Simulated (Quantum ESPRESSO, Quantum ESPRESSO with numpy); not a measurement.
# ZnCd3Te4 (ordered alloy, x = 0.25, cubic ordering, run in its primitive cell, cell built by hand): band edges, effective masses and transport, part 7 of 7

How do electrons and holes move in ZnCd3Te4 (ordered alloy, x = 0.25, cubic ordering, run in its primitive cell, cell built by hand)? Find the band edges, their curvature and the transport coefficients against doping.

Quantum ESPRESSO 7.5; DFT PBEsol, scalar-relativistic, plane waves, GBRV ultrasoft pseudopotentials.

So far. Step 6 (Bands along a path): On this path the gap is direct, 0.74 eV, with the valence top at Γ and the conduction bottom at Γ. Step 7 (Effective masses): The refined gap is 0.738 eV, within a few meV of the value on the ground-state mesh. The valence top is threefold here, which spin–orbit coupling would split.

The structure was built from a prototype and need not be the compound's stable phase.

## (8) Boltzmann transport at constant relaxation time

Boltzmann transport with one relaxation time: doping only moves the chemical potential, and τ drops out of the Seebeck and Hall coefficients.

This step: DFT PBEsol, scalar-relativistic, plane waves, GBRV ultrasoft pseudopotentials (Quantum ESPRESSO with numpy post-processing).

Numbers from this step:

```yaml
hole_density_of_states_mass_at_300_k: 1.47 m_e, all valleys
electron_density_of_states_mass_at_300_k: 0.0778 m_e, all valleys; rough where light
gap_used: 0.7383 eV
```

Rigid bands, constant relaxation time; rows that the mesh does not resolve are left out; x, y and z agree. Transport, by row:

```
T (K)  doping (cm^-3, + holes)  mu - E_VBM (eV)  S x (uV/K)  sigma/tau x (1/(Ω m s))  kappa_e/tau x (W/(m K s))  S² sigma/tau x (W/(m K² s))  R_H, B along z (cm³/C)  Lorenz number (1e-8 V²/K²)  conductivity mass (m_e)  minority/majority carriers  mean S with tau ~ 1/DOS (uV/K)
  300                 -1.00e21            1.885       -36.6                  8.24e19                    5.71e14                      1.10e11                -0.00492                        2.31                    0.342                    9.80e-34                           -10.5
  300                 -3.00e20            1.668         -24                  2.90e19                    2.14e14                      1.67e10                 -0.0174                        2.46                    0.291                    1.40e-29                            22.8
  300                 -1.00e20            1.368       -10.9                  1.46e19                    1.11e14                       1.73e9                 -0.0619                        2.54                    0.193                    4.60e-24                             2.5
  300                  1.00e17           0.1578       760.1                  4.46e15                    2.39e10                       2.58e9                    80.4                        1.79                    0.631                    9.60e-10                           705.4
  300                  1.00e18           0.0981       561.8                  4.46e16                    2.39e11                      1.41e10                    8.03                        1.79                    0.632                    9.60e-12                           507.5
  300                  3.00e18           0.0694       467.4                  1.34e17                    7.18e11                      2.92e10                    2.67                        1.79                    0.632                    1.00e-12                           413.9
  300                  1.00e19           0.0372       364.7                  4.46e17                    2.40e12                      5.93e10                   0.796                        1.79                    0.632                    9.10e-14                           313.9
  300                  3.00e19           0.0056       272.3                  1.34e18                    7.26e12                      9.90e10                    0.26                        1.81                    0.633                    8.90e-15                           227.7
  300                  1.00e20          -0.0365       174.5                  4.46e18                    2.57e13                      1.36e11                   0.075                        1.92                    0.632                    5.20e-16                             139
  300                  3.00e20          -0.0963       100.6                  1.32e19                    8.98e13                      1.33e11                  0.0239                        2.27                    0.642                    1.70e-17                            58.5
  300                  1.00e21          -0.2062        64.6                  4.22e19                    3.02e14                      1.76e11                 0.00675                        2.39                    0.668                    7.40e-20                            39.4
  600                 -3.00e20            1.645       -52.4                  2.87e19                    5.21e14                      7.87e10                 -0.0184                        3.03                    0.295                    7.40e-15                            45.1
  600                 -1.00e20            1.358       -33.5                  1.46e19                    2.16e14                      1.64e10                 -0.0611                        2.46                    0.193                    5.60e-12                             2.9
  600                 -3.00e19            1.081       -58.6                  6.45e18                    8.80e13                      2.22e10                  -0.209                        2.27                    0.131                     4.00e-9                           -12.5
  600                 -1.00e18           0.7209      -262.8                  3.04e17                    3.38e12                      2.10e10                    -6.3                        1.85                   0.0926                     1.30e-4                          -204.5
  600                 -1.00e17           0.5939      -451.7                  3.15e16                    4.49e11                       6.43e9                   -61.8                        2.37                   0.0907                       0.015                          -396.3
  600                  1.00e17           0.3752       694.4                  4.91e15                    7.67e11                       2.37e9                    20.9                          26                    0.582                       0.015                            -623
  600                  1.00e18           0.2568       654.4                  4.38e16                    6.08e11                      1.88e10                    7.22                        2.31                    0.643                     1.50e-4                           457.4
  600                  3.00e18           0.1998       561.4                  1.31e17                    1.61e12                      4.14e10                    2.42                        2.05                    0.643                     1.70e-5                           486.7
  600                  1.00e19           0.1367       458.3                  4.38e17                    5.31e12                      9.19e10                   0.727                        2.02                    0.644                     1.50e-6                           398.8
  600                  3.00e19           0.0777       364.8                  1.31e18                    1.60e13                      1.75e11                   0.241                        2.03                    0.644                     1.60e-7                           307.1
  600                  1.00e20           0.0077       265.2                  4.36e18                    5.44e13                      3.07e11                  0.0714                        2.08                    0.646                     1.20e-8                           208.4
  600                  3.00e20          -0.0702       182.8                  1.30e19                    1.69e14                      4.34e11                  0.0232                        2.17                    0.652                    9.10e-10                             127
  600                  1.00e21          -0.1939         112                  4.30e19                    5.56e14                      5.38e11                 0.00657                        2.16                    0.656                    2.50e-11                            76.7
  900                 -1.00e20            1.337       -56.9                  1.42e19                    3.42e14                      4.61e10                 -0.0624                        2.66                    0.198                     9.20e-8                             4.5
  900                 -3.00e19            1.061       -87.7                  6.16e18                    1.22e14                      4.73e10                  -0.213                        2.21                    0.137                     1.10e-5                           -25.3
  900                 -1.00e19           0.8849        -145                  2.46e18                    4.46e13                      5.17e10                  -0.643                        2.02                    0.115                     3.20e-4                           -75.1
  900                 -3.00e18           0.7502      -228.7                  8.10e17                    1.48e13                      4.24e10                   -2.12                        2.04                    0.105                      0.0059                          -161.2
  900                 -1.00e18           0.6559      -302.9                  2.95e17                    8.63e12                      2.71e10                   -5.93                        3.25                        -                       0.057                          -245.7
  900                 -1.00e17           0.5569      -294.6                  9.76e16                    1.38e13                       8.47e9                   -16.3                        15.7                        -                        0.68                          -350.8
  900                  1.00e17           0.5272      -214.8                  7.45e16                    1.73e13                       3.44e9                   -18.9                        25.8                        -                        0.69                          -381.7
  900                  1.00e18           0.4332       351.1                  6.46e16                    1.99e13                       7.96e9                   -4.62                        34.3                        -                       0.062                          -457.4
  900                  3.00e18           0.3522         561                  1.37e17                    1.12e13                      4.33e10                    1.44                        9.08                     0.62                      0.0077                          -368.3
  900                  1.00e19           0.2588         512                  4.35e17                    1.03e13                      1.14e11                   0.661                        2.63                    0.648                     7.00e-4                           146.3
  900                  3.00e19           0.1719       423.1                  1.30e18                    2.34e13                      2.33e11                   0.227                           2                    0.651                     7.60e-5                           323.7
  900                  1.00e20           0.0727       322.3                  4.32e18                    7.55e13                      4.49e11                   0.068                        1.94                    0.652                     6.30e-6                           259.6
  900                  3.00e20          -0.0287       234.1                  1.29e19                    2.26e14                      7.08e11                  0.0222                        1.94                    0.654                     5.70e-7                           178.1
  900                  1.00e21          -0.1733       146.7                  4.29e19                    7.38e14                      9.23e11                 0.00634                        1.91                    0.657                     2.70e-8                           105.7
```

Mean of the diagonal. Seebeck coefficient against p-type doping:

```csv
p-type doping (cm^-3),300 K (μV/K),600 K (μV/K),900 K (μV/K)
1.0e17,760,694,-215
1.0e18,562,654,351
3.0e18,467,561,561
1.0e19,365,458,512
3.0e19,272,365,423
1.0e20,174,265,322
3.0e20,101,183,234
1.0e21,64.6,112,147
```

The density of states has structure finer than the step of the table below, so its rows give means over 0.1 eV, whole bins alone (the curve runs from -1.5 to 2.22 eV). Peaks (eV: height): -1.28: 9.61, -0.98: 9.37, -0.84: 8.39, -0.60: 7.77, 2.16: 2.44.

The density of states by energy, zero at the valence-band maximum; means over each step:

energy (eV), density of states (states/eV/cell) and a bar:
```
     -1.4       8.05 ###########################
     -1.3       9.05 ##############################
     -1.2       6.91 #######################
     -1.1       5.96 ####################
     -1.0       7.86 ##########################
     -0.9       7.98 ##########################
     -0.8       6.03 ####################
     -0.7       5.25 #################
     -0.6       5.97 ####################
     -0.5       3.57 ############
     -0.4       2.88 ##########
     -0.3       2.67 #########
     -0.2       2.22 #######
     -0.1       1.14 ####
      0.0       0.27 #
      0.1       0.00 
      0.2       0.00 
      0.3       0.00 
      0.4       0.00 
      0.5       0.00 
      0.6       0.00 
      0.7       0.00 
      0.8       0.01 
      0.9       0.02 
      1.0       0.03 
      1.1       0.04 
      1.2       0.06 
      1.3       0.08 
      1.4       0.10 
      1.5       0.13 
      1.6       0.22 #
      1.7       0.40 #
      1.8       1.00 ###
      1.9       1.49 #####
      2.0       1.87 ######
      2.1       1.95 ######
```

The hot, lightly doped rows show conduction by both carriers. Its onset is set by the gap, which a semilocal level does not get right.

Settings: bands on 8×8×8 points, 274 star functions (5 a point), sums on 55×55×55; no shift of the gap.

The thermal density-of-states mass of electrons, 0.078 mₑ, differs from 0.060 mₑ from the curvature and the valley count: the sum on the mesh is rough for so light a band.

## (9) Summary of results

* gap: 0.738 eV, direct
* valence-band maximum: Γ
* conduction-band minimum: Γ
* electron masses (mₑ): 0.0602, 0.0602, 0.0602
* hole masses along [100], from the top branch down (mₑ): 0.54, 0.54, 0.0611
* hole masses along [111], from the top branch down (mₑ): 1.2, 1.2, 0.0544
* Seebeck coefficient at 300 K, p-type 1e19 cm⁻³ (x, y, z): 365, 365, 365 µV/K

In words: ZnCd3Te4 (ordered alloy, x = 0.25, cubic ordering, run in its primitive cell, cell built by hand) has a direct gap of 0.74 eV at this level, from Γ to Γ, with conductivity masses of 0.060 mₑ (from the curvature) for electrons and 0.63 mₑ (thermal average) for holes. The conduction valley is nearly isotropic. It turns non-parabolic quickly (1.4 per eV), so the mass rises with filling. The valence top is 3-fold degenerate, so holes have several branches whose masses depend on direction. Spin–orbit coupling, left out here, would split a branch off, which lowers the hole density of states and the p-type Seebeck coefficient. At 1e20 cm⁻³ and 300 K the power factor over τ is larger for holes, by a factor of 79; equal relaxation times are assumed, which favours heavy bands. At low doping and high temperature, carriers excited across this gap cut the Seebeck coefficient and raise the Lorenz number. In a two-band k·p picture mₑ/m* = 1 + E_P/E_g, which gives a Kane energy of 12 eV: the mass scales with the gap, so a level that opens the gap makes the electrons heavier. Between 1e17 and 1e18 cm⁻³ the Seebeck coefficient of holes falls by 198 µV/K, the (k/e) ln 10 = 198 µV/K a decade of a non-degenerate gas. The Lorenz number goes from 1.79 there (1.86 for one parabolic band at constant τ) to 2.39 at 1e21 cm⁻³, near the degenerate limit of 2.44, in 1e-8 V²/K². Semilocal functionals usually give gaps that are too small, and light masses that are too light along with them. Spin–orbit coupling is left out, which can shift and split bands of the heavier elements. One small ordered cell stands for the alloy; a random alloy has other splittings and another bowing.

Wall times in the study that this comes from, which may hold more runs than are used here (Quantum ESPRESSO's pw.x, PBEsol, ZnCd3Te4, 8 atoms, cutoff 45 Ry), all on 4 MPI ranks of Arm Neoverse V1, shared host:

| run | k-mesh | dense mesh | runs | wall time |
| --- | --- | --- | --- | --- |
| SCF | 4×4×4 | – | 2 | 60 to 81 s each |
| cell relaxation | 4×4×4 | – | 1 | 8.7 min |
| states at fixed density | 8×8×8 | 8×8×8 | 1 | 2.3 min |
| bands at fixed density | – | – | 2 | 3.3 to 9.9 min each |

Each time is that of one step. Some steps read the files of earlier runs, which need not all be listed here.

[Launcher and loader lines and one remark on files are left out of these logs.]

[Logs are printed without paths, hosts, clocks, repeated set-up lines and the standing remarks that a program may print on its own settings, such as how far it seeks lower states.]

[Hosts, paths, dates, database ids (printed as entryN), source tags and the programs' standing remarks are cut or masked in the printed files.]
